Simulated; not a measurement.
# F on Ca(100): change of the work function, part 3 of 5

How does F on the hollow site change the work function of Ca(100) as the layer fills?

Plane-wave DFT, PBE-D3(BJ), built-in PAW (the session's first sound run).

So far, work function, upper face (eV): step 2 (the clean slab) 2.75; step 3 (37 atoms, coverage 0.111 ML, cell 3x3) 2.77.

## Step 4: The covered slab, k-mesh 4×4×1, coverage 0.25 ML

System of this step: Ca16F (F/Ca(100)). The cell holds 17 atoms: 16 Ca and 1 F. Cell: a = 7.891 Å, b = 7.891 Å, c = 26.513 Å, α = 90.0°, β = 90.0°, γ = 90.0°. Vacuum lies along c.

Another coverage, to see how the dipoles act on each other as their distance changes.

Contents of input.yaml:

```yaml
crystal:
  lattice:
    - [7.891311678, 0.0, 0.0]
    - [0.0, 7.891311678, 0.0]
    - [0.0, 0.0, 26.5134381093]
  atoms:
    - { symbol: Ca, position: [0.25, 0.25, 0.3394505067] }
    - { symbol: Ca, position: [0.0, 0.0, 0.4446801638] }
    - { symbol: Ca, position: [0.25, 0.25, 0.5435229109] }
    - { symbol: Ca, position: [0.0, 0.0, 0.6416911318] }
    - { symbol: Ca, position: [0.25, 0.75, 0.3394505067] }
    - { symbol: Ca, position: [0.0, 0.5, 0.4446801638] }
    - { symbol: Ca, position: [0.25, 0.75, 0.5435229109] }
    - { symbol: Ca, position: [0.0, 0.5, 0.6416911318] }
    - { symbol: Ca, position: [0.75, 0.25, 0.3394505067] }
    - { symbol: Ca, position: [0.5, 0.0, 0.4446801638] }
    - { symbol: Ca, position: [0.75, 0.25, 0.5435229109] }
    - { symbol: Ca, position: [0.5, 0.0, 0.6416911318] }
    - { symbol: Ca, position: [0.75, 0.75, 0.3394505067] }
    - { symbol: Ca, position: [0.5, 0.5, 0.4446801638] }
    - { symbol: Ca, position: [0.75, 0.75, 0.5435229109] }
    - { symbol: Ca, position: [0.5, 0.5, 0.6416911318] }
    - { symbol: F, position: [0.25, 0.25, 0.6605494933] }
kpoints:
  mp_grid: { grid: [4, 4, 1] }
hamiltonian:
  xc: pbe
  dispersion: d3bj
scf:
  occupations: { method: fermi_dirac, width: 0.1 }
  convergence: { dr2_threshold: 1.0e-08 }
efield:
  axis: 3
  dipole_correction: true
  ramp_position: 0.97
  ramp_width: 0.06
relax:
  f_tol: 0.02
  max_steps: 60
  constraints: [{ sites: [0, 1, 4, 5, 8, 9, 12, 13] }]
output:
  bader: true
  dos: { projected: true, e_range: [-8, 4] }
  write_potential: true
  write_density: true
  volumetric_format: npy
  elf: true
```

On the command line:

```bash
$ dft run input.yaml --threads 4 --pin off --max-ram 12288MiB --backend cpu --events-out ev --progress --plain --runs-dir out
```

Numbers of over 12 decimals in the logs are rounded to 6 here.

Output:

```text
[...]
Crystal: 17 atoms, lattice volume = 1651.066 Å³
Basis set: ecut = 420 eV, 32337 PW (Γ), exchange–correlation on 108×108×360 points (8 copies of the dense FFT grid, shifted against one another)
Bands: 101, of which v1, the nominal top of the filled ones, is band 84 counted from 1 (83 counted from 0)
Symmetry: 8 space group operations
[...]
k-points: 6 of 16
[...]
SCF iter   1: F=—  HF=-29879.900114 eV  |F-HF|=—  |Δ(HF+E_count)|=         —  Δρ=1.80e-3  dr2=1.12e0  ethr=1.77e-3  p=-0.017 e·Å  D=-1.89e-3 V/Å  ΔV_dip=0.05 eV  dr2_dipole=4.33e-1  V_vac-E_F(+/−)=2.66/2.61 eV  ⟨swp⟩=15.3  Hψ=3719  notcnv=0
[...]
SCF iter  10: F=-29879.843874 eV  HF=-29879.843874 eV  |F-HF|=1.75e-10  |Δ(HF+E_count)|=   6.27e-8  Δρ=2.13e-7  dr2=1.49e-9  ethr=5.99e-12  p=0.026 e·Å  D=2.82e-3 V/Å  ΔV_dip=-0.07 eV  dr2_dipole=2.73e-11  V_vac-E_F(+/−)=2.71/2.78 eV  ⟨swp⟩=19.7  Hψ=5345  notcnv=0
SCF 1 converged in 10 iterations: F = -29879.843874 eV  dr2 = 1.49e-9
[...]
relax step   1: F+E_penalty+E_count = -29879.84387380 eV  Δ(F+E_penalty+E_count) = +0.000e0 eV  max|allowed force component| = 3.862e-1 eV/Å  Δτ_max = 0.0000 Å  (10 SCF iters, accepted)
[...]
SCF iter   9: F=-29879.971196 eV  HF=-29879.971196 eV  |F-HF|=3.06e-10  |Δ(HF+E_count)|=   1.14e-8  Δρ=2.82e-7  dr2=2.07e-9  ethr=5.99e-12  p=0.033 e·Å  D=3.67e-3 V/Å  ΔV_dip=-0.10 eV  dr2_dipole=1.75e-11  V_vac-E_F(+/−)=2.69/2.78 eV  ⟨swp⟩=11.7  Hψ=4109  notcnv=0
SCF 2 converged in 9 iterations: F = -29879.971196 eV  dr2 = 2.07e-9
relax step   2: F+E_penalty+E_count = -29879.97119607 eV  Δ(F+E_penalty+E_count) = -1.273e-1 eV  max|allowed force component| = 2.028e-1 eV/Å  Δτ_max = 0.1213 Å  (9 SCF iters, accepted)
SCF iter   1: F=—  HF=-29880.016094 eV  |F-HF|=—  |Δ(HF+E_count)|=         —  Δρ=1.39e-3  dr2=8.09e-2  ethr=6.93e-4  p=0.033 e·Å  D=3.67e-3 V/Å  ΔV_dip=-0.10 eV  dr2_dipole=1.22e-2  V_vac-E_F(+/−)=2.68/2.78 eV  ⟨swp⟩=4.0  Hψ=1696  notcnv=0
[...]
SCF iter   9: F=-29879.997594 eV  HF=-29879.997594 eV  |F-HF|=8.08e-10  |Δ(HF+E_count)|=   1.56e-8  Δρ=2.45e-7  dr2=1.41e-9  ethr=5.99e-12  p=0.031 e·Å  D=3.38e-3 V/Å  ΔV_dip=-0.09 eV  dr2_dipole=5.71e-11  V_vac-E_F(+/−)=2.69/2.78 eV  ⟨swp⟩=11.5  Hψ=4420  notcnv=0
SCF 3 converged in 9 iterations: F = -29879.997594 eV  dr2 = 1.41e-9
relax step   3: F+E_penalty+E_count = -29879.99759436 eV  Δ(F+E_penalty+E_count) = -2.640e-2 eV  max|allowed force component| = 8.474e-2 eV/Å  Δτ_max = 0.1592 Å  (9 SCF iters, accepted)
[...]
relax step   4: F+E_penalty+E_count = -29880.00135843 eV  Δ(F+E_penalty+E_count) = -3.764e-3 eV  max|allowed force component| = 7.721e-2 eV/Å  Δτ_max = 0.0310 Å  (8 SCF iters, accepted)
[...]
relax step   5: F+E_penalty+E_count = -29880.02488312 eV  Δ(F+E_penalty+E_count) = -2.352e-2 eV  max|allowed force component| = 9.103e-2 eV/Å  Δτ_max = 0.1951 Å  (9 SCF iters, accepted)
[...]
relax step   6: F+E_penalty+E_count = -29880.03423146 eV  Δ(F+E_penalty+E_count) = -9.348e-3 eV  max|allowed force component| = 1.525e-1 eV/Å  Δτ_max = 0.1962 Å  (9 SCF iters, accepted)
[...]
relax step   7: F+E_penalty+E_count = -29880.03711569 eV  Δ(F+E_penalty+E_count) = -2.884e-3 eV  max|allowed force component| = 7.861e-2 eV/Å  Δτ_max = 0.0410 Å  (9 SCF iters, accepted)
SCF iter   1: F=—  HF=-29880.038330 eV  |F-HF|=—  |Δ(HF+E_count)|=         —  Δρ=1.72e-4  dr2=3.25e-3  ethr=3.96e-5  p=0.016 e·Å  D=1.77e-3 V/Å  ΔV_dip=-0.05 eV  dr2_dipole=3.71e-4  V_vac-E_F(+/−)=2.74/2.79 eV  ⟨swp⟩=3.0  Hψ=1027  notcnv=0
[...]
SCF iter   8: F=-29880.038400 eV  HF=-29880.038400 eV  |F-HF|=3.27e-10  |Δ(HF+E_count)|=  7.20e-10  Δρ=2.11e-7  dr2=1.21e-9  ethr=5.99e-12  p=0.016 e·Å  D=1.77e-3 V/Å  ΔV_dip=-0.05 eV  dr2_dipole=1.51e-10  V_vac-E_F(+/−)=2.74/2.79 eV  ⟨swp⟩=10.7  Hψ=3935  notcnv=0
SCF 8 converged in 8 iterations: F = -29880.038400 eV  dr2 = 1.21e-9
relax step   8: F+E_penalty+E_count = -29880.03839956 eV  Δ(F+E_penalty+E_count) = -1.284e-3 eV  max|allowed force component| = 5.253e-3 eV/Å  Δτ_max = 0.0124 Å  (8 SCF iters, accepted)
[...]
SCF converged after 8 iterations
Free energy (F): -29880.038400 eV
[...]
Internal energy: -29879.416737 eV  (E = F + TS)
E sigma→0 (E₀):  -29879.727569 eV
Entropy (-TS):   -0.621662 eV (-36.568 meV/atom)
Fermi energy:    0.554624 eV
Dipole field:    D = 0.001765 V/Å  (p = 0.016108 e·Å, saw-weighted, corrected)
Work function:   Φ+ = 2.7395 eV   Φ− = 2.7863 eV
[...]
--- Forces (eV/Å), atoms counted from 1 ---
  atom   1  Ca    -0.00000000     0.00000000     0.19157797
  atom   2  Ca     0.00808864     0.00808864    -0.19164725
  atom   3  Ca    -0.00000000     0.00000000     0.00525300
  atom   4  Ca     0.00114715     0.00114715    -0.00242138
  atom   5  Ca     0.00000000     0.00000000     0.19936259
  atom   6  Ca     0.00808864    -0.00808864    -0.19164725
  atom   7  Ca     0.00000000     0.00000000    -0.00169653
  atom   8  Ca     0.00114715    -0.00114715    -0.00242138
  atom   9  Ca     0.00000000     0.00000000     0.19936259
  atom  10  Ca    -0.00808864     0.00808864    -0.19164725
  atom  11  Ca    -0.00000000     0.00000000    -0.00169653
  atom  12  Ca    -0.00114715     0.00114715    -0.00242138
  atom  13  Ca     0.00000000     0.00000000     0.18648836
  atom  14  Ca    -0.00808864    -0.00808864    -0.19164725
  atom  15  Ca     0.00000000     0.00000000    -0.00079573
  atom  16  Ca    -0.00114715    -0.00114715    -0.00242138
  atom  17  F      0.00000000     0.00000000    -0.00161372
  max |Σ_I F_I| component: 3.25e-5 eV/Å
--- Band table (eV; the first three rows and the last of 6) ---
  k-point 0: bands = [... 80 lower, 0.2016, 0.3037, 0.6166, 0.6219, 0.6316, 0.6316, 0.6500, 1.0137, ... 13 higher]
  k-point 1: bands = [... 80 lower, 0.0834, 0.1542, 0.4765, 0.5534, 0.6294, 0.6562, 0.6761, 0.9319, ... 13 higher]
  k-point 2: bands = [... 80 lower, 0.1236, 0.1330, 0.2297, 0.2910, 0.7636, 0.7782, 0.8051, 0.8244, ... 13 higher]
  k-point 5: bands = [... 80 lower, 0.4926, 0.4926, 0.5326, 0.8002, 1.0005, 1.1569, 1.1848, 1.1848, ... 13 higher]
--- Relaxed structure (8 steps of the walk, 8 accepted, 0 SCFs on fresh bases) ---
  F+E_penalty+E_count = -29880.03839956 eV   max|allowed force component| = 5.253e-3 eV/Å
  atoms:
    - { symbol: Ca, position: [0.25, 0.25, 0.3394505067] }
    - { symbol: Ca, position: [0.0, 0.0, 0.444680] }
    - { symbol: Ca, position: [0.25, 0.25, 0.544710] }
    - { symbol: Ca, position: [0.004998, 0.004998, 0.639791] }
    - { symbol: Ca, position: [0.25, 0.75, 0.3394505067] }
    - { symbol: Ca, position: [0.0, 0.5, 0.444680] }
    - { symbol: Ca, position: [0.25, 0.75, 0.542144] }
    - { symbol: Ca, position: [0.004998, 0.495002, 0.639791] }
    - { symbol: Ca, position: [0.75, 0.25, 0.3394505067] }
    - { symbol: Ca, position: [0.5, 0.0, 0.444680] }
    - { symbol: Ca, position: [0.75, 0.25, 0.542144] }
    - { symbol: Ca, position: [0.495002, 0.004998, 0.639791] }
    - { symbol: Ca, position: [0.75, 0.75, 0.3394505067] }
    - { symbol: Ca, position: [0.5, 0.5, 0.444680] }
    - { symbol: Ca, position: [0.75, 0.75, 0.544090] }
    - { symbol: Ca, position: [0.495002, 0.495002, 0.639791] }
    - { symbol: F, position: [0.25, 0.25, 0.635370] }
--- Bader charges: 17 sites ---
  site symbol  charge [e]  shift [e]
     0     Ca     -0.1995     0.0000
     1     Ca      0.2709     0.0000
     2     Ca      0.3084     0.0000
     3     Ca     -0.1296     0.0000
     4     Ca     -0.1803     0.0000
     5     Ca      0.2709     0.0000
     6     Ca      0.2984     0.0000
     7     Ca     -0.1296     0.0000
     8     Ca     -0.1803     0.0000
     9     Ca      0.2709     0.0000
    10     Ca      0.2984     0.0000
    11     Ca     -0.1296     0.0000
    12     Ca     -0.2243     0.0000
    13     Ca      0.2709     0.0000
    14     Ca      0.3492     0.0000
    15     Ca     -0.1296     0.0000
    16      F     -1.0353     0.0000
  estimated error of the sums over rays = 7.0e-4 e
```

Wall time 3.8 min (4 threads of Arm Neoverse V1, shared host); peak memory 3.5 GiB; 15 min of CPU time.

Relaxation path:

```csv
step,energy less that of the first step (eV),largest force component (eV/Å)
1,0.0000,0.3862
2,-0.1273,0.2028
3,-0.1537,0.0847
4,-0.1575,0.0772
5,-0.1810,0.0910
6,-0.1904,0.1525
7,-0.1932,0.0786
8,-0.1945,0.0053
```

Forces are held to the 8 operations that the run works with; a distortion that breaks them can't arise in this run.

The atoms that moved most (Å):

```csv
atom,dx,dy,dz,length
F17,0.000,0.000,-0.668,0.668
Ca4,0.039,0.039,-0.050,0.075
Ca12,-0.039,0.039,-0.050,0.075
Ca8,0.039,-0.039,-0.050,0.075
Ca16,-0.039,-0.039,-0.050,0.075
Ca7,0.000,0.000,-0.037,0.037
Ca11,0.000,0.000,-0.037,0.037
Ca3,0.000,0.000,0.031,0.031
```

Final coordinates:

```
Ca F
1.0
     7.89131    0.00000    0.00000
     0.00000    7.89131    0.00000
     0.00000    0.00000   26.51344
Ca F
16 1
Direct
  0.25000 0.25000 0.33945
  0.00000 0.00000 0.44468
  0.25000 0.25000 0.54471
  0.00500 0.00500 0.63979
  0.25000 0.75000 0.33945
  0.00000 0.50000 0.44468
  0.25000 0.75000 0.54214
  0.00500 0.49500 0.63979
  0.75000 0.25000 0.33945
  0.50000 0.00000 0.44468
  0.75000 0.25000 0.54214
  0.49500 0.00500 0.63979
  0.75000 0.75000 0.33945
  0.50000 0.50000 0.44468
  0.75000 0.75000 0.54409
  0.49500 0.49500 0.63979
  0.25000 0.25000 0.63537
```

Numbers from this step:

| Quantity | Value |
| --- | --- |
| energy at zero smearing | -29879.7276 eV |
| work function, upper face | 2.739 eV |
| work function, lower face | 2.786 eV |
| dipole along the normal | 0.01611 e·Å |
| step between the vacuum levels | -0.04681 eV |

The density of states has structure finer than the step of the table below, so its rows give means over 0.2 eV, whole bins alone (the curve runs from -8 to 0.48 eV). Peaks (eV: height): -2.29: 17.1, -1.71: 12.5, -0.78: 21.9, -0.39: 30.4, -0.06: 21.2, 0.12: 31.7, 0.42: 32.4.

Table of density of states by energy, zero at the Fermi level; means over each step:

```
energy (eV)  density of states (states/eV a cell)
       -4.0                                     0
       -3.8                                 0.208
       -3.6                                  2.34
       -3.4                                  2.28
       -3.2                                  2.63
       -3.0                                  5.06
       -2.8                                  6.47
       -2.6                                 0.951
       -2.4                                  5.40
       -2.2                                  10.3
       -2.0                                  2.60
       -1.8                                  7.32
       -1.6                                  9.66
       -1.4                                  10.3
       -1.2                                  8.24
       -1.0                                  11.0
       -0.8                                  17.3
       -0.6                                  8.50
       -0.4                                  22.2
       -0.2                                  11.1
        0.0                                  17.0
        0.2                                  22.7
```

Projected DOS per atom over height of the atomic layer and energy from the Fermi level. Layers: Ca4 Ca4 Ca4 Ca4F from below.

Ten even steps from '0' (0.00 states/eV) to '9' (1.75 states/eV), each cell a mean:
```
0000
1111
2333
4333
2322
3322
1111
2221
2111
0110
0110
0000
0000
0000
0000
0000
0000
0000
0009
0007
0000
0000
```
Columns: height of the atomic layer (Å) from 9 to 16.9; rows upwards: energy from the Fermi level (eV) from -7.96 to 0.445.

Valence density in the ca plane at fractional y = 0.250, with atoms of Ca and F within 0.2 Å of it. It is the smooth field of the valence electrons, not physical close to the nuclei.

Ten steps, logarithmic in the rise over the least value, from '0' (0 e/Å³) to '9' (11 e/Å³), each cell a mean:
```
00000000000000000000000000000000000000000000
00011100000000000111110000000000000000000000
01234210000000001233211000000000000000000000
02567631000000012577521000000000000000000000
03688741000000013788741000000000000000000000
03688741000000013788741000000000000000000000
02567531000000012577521000000000000000000000
01233210000000001233211000000000000000000000
00011100000000000111110000000000000000000000
00000000000000000000000000000000000000000000
00000000000000000000000000000000000000000000
00001000000000000011000000000000000000000000
00122110000000000122110111110000000000000000
01355421000000001355421235431000000000000000
02678741000000012678742368852000000000000000
03688741000000013688752479962000000000000000
02678641000000012678742368852000000000000000
01355421000000001355421234431000000000000000
00122110000000000122110111110000000000000000
00000000000000000011000000000000000000000000
00000000000000000000000000000000000000000000
```
Columns run along c (16.0 Å, from fractional 0.29 to 0.89 of the cell), rows up along a (7.9 Å). Atoms in or near the plane, at fractional coordinates: Ca at (0.34, 0.25), Ca at (0.54, 0.25), Ca at (0.34, 0.75), Ca at (0.54, 0.75), F at (0.64, 0.25).

Electrostatic potential energy in the ca plane at fractional y = 0.250, with atoms of Ca and F within 0.2 Å of it. With pseudopotentials it is smooth inside the atoms' cores, unlike the true potential.

Ten even steps from '0' (-48 eV) to '9' (4 eV), each cell a mean:
```
99999999999999999999999999999999999999999999
99888899999999999988999999999999999999999999
98766789999999998766789999999999999999999999
87411378999999987411478999999999999999999999
86200058999999986100168999999999999999999999
86200058999999986100168999999999999999999999
87421378999999987411478999999999999999999999
98766789999999998766789999999999999999999999
99888899999999999988999999999999999999999999
99999999999999999999999999999999999999999999
99999999999999999999999999999999999999999999
99999999999999999999999999999999999999999999
98877889999999999887889999999999999999999999
88643578999999998643578997899999999999999999
87300168999999997300168951279999999999999999
86100058999999986100058830059999999999999999
87300168999999997300168951279999999999999999
88643578999999998644578998899999999999999999
98877889999999999888889999999999999999999999
99999999999999999999999999999999999999999999
99999999999999999999999999999999999999999999
```
Columns run along c (16.0 Å, from fractional 0.29 to 0.89 of the cell; values clipped at the 3rd and 97th percentile), rows up along a (7.9 Å). Atoms in or near the plane, at fractional coordinates: Ca at (0.34, 0.25), Ca at (0.54, 0.25), Ca at (0.34, 0.75), Ca at (0.54, 0.75), F at (0.64, 0.25).

ELF in the ca plane at fractional y = 0.250, with atoms of Ca and F within 0.2 Å of it. It is the smooth field of the valence electrons, not physical close to the nuclei.

Ten even steps from '0' (0.00) to '9' (0.86), each cell a mean:
```
55433356665445554323456765556665421000000000
21000013566556541000125777778876431000000000
00255311467776510355312578888876431000000000
03899941367776313899830367888876421000000000
05999971267776315999960257788765421000000000
05999971267776315999960257788765421000000000
03799841367776313899830367888876421000000000
00255311467776510255312578888876431000000000
21000114566556541000125777778876431000000000
55433456665445554333456765556665421000000000
66555566654445665544566532223344321000000000
43111135665555653211122111000111110000000000
10122102566666631122100123321000000000000000
01588621367777511588720368863100000000000000
04999961267777403999960598885200000000000000
06999971257787304999971696796200000000000000
04999961267777403999960598885200000000000000
01588621367777511588620368863100000000000000
10122112566666631122100123321000000000000000
43211235665555653211222211000112110000000000
66555566654445665544566532223344321000000000
```
Columns run along c (16.0 Å, from fractional 0.29 to 0.89 of the cell), rows up along a (7.9 Å). Atoms in or near the plane, at fractional coordinates: Ca at (0.34, 0.25), Ca at (0.54, 0.25), Ca at (0.34, 0.75), Ca at (0.54, 0.75), F at (0.64, 0.25).

The relaxation took 8 steps and lowered the energy by 0.19 eV; the largest force on the free atoms ends at 0.0053 eV/Å.

By hand: a sheet of dipoles makes a step −p/(ε₀A) in the electron's potential. With e/ε₀ = 180.95 V·Å, p = 0.01611 e·Å and A = 62.27 Å², that is −180.95 × (0.01611) / 62.27 = -0.047 eV, and the two vacuum levels of the run differ by -0.047 eV.

The covered face has 2.74 eV, -0.01 eV against the clean one; the bare back face has moved by +0.00 eV, a measure of how thin the slab is. The added atoms end 0.1 Å under the highest substrate atom on average, so this is no overlayer any more.

[end of part 3 of 5]

[Logs are printed without paths, hosts, clocks, repeated set-up lines and the standing remarks that a program may print on its own settings, such as how far it seeks lower states.]

[Hosts, paths, dates, database ids (printed as entryN), source tags and the programs' standing remarks are cut or masked in the printed files.]

[Maps of the electrostatic potential energy from the program leave out the sawtooth potential of an applied field or a dipole correction, so their vacuum need not be flat; planar profiles and work functions include it.]

[The density of states shown here was stored with 400 of the rows of the run's finer table, so its peaks can read low, often by over a quarter, or be missed, and its means over a window can be off by a tenth or more.]
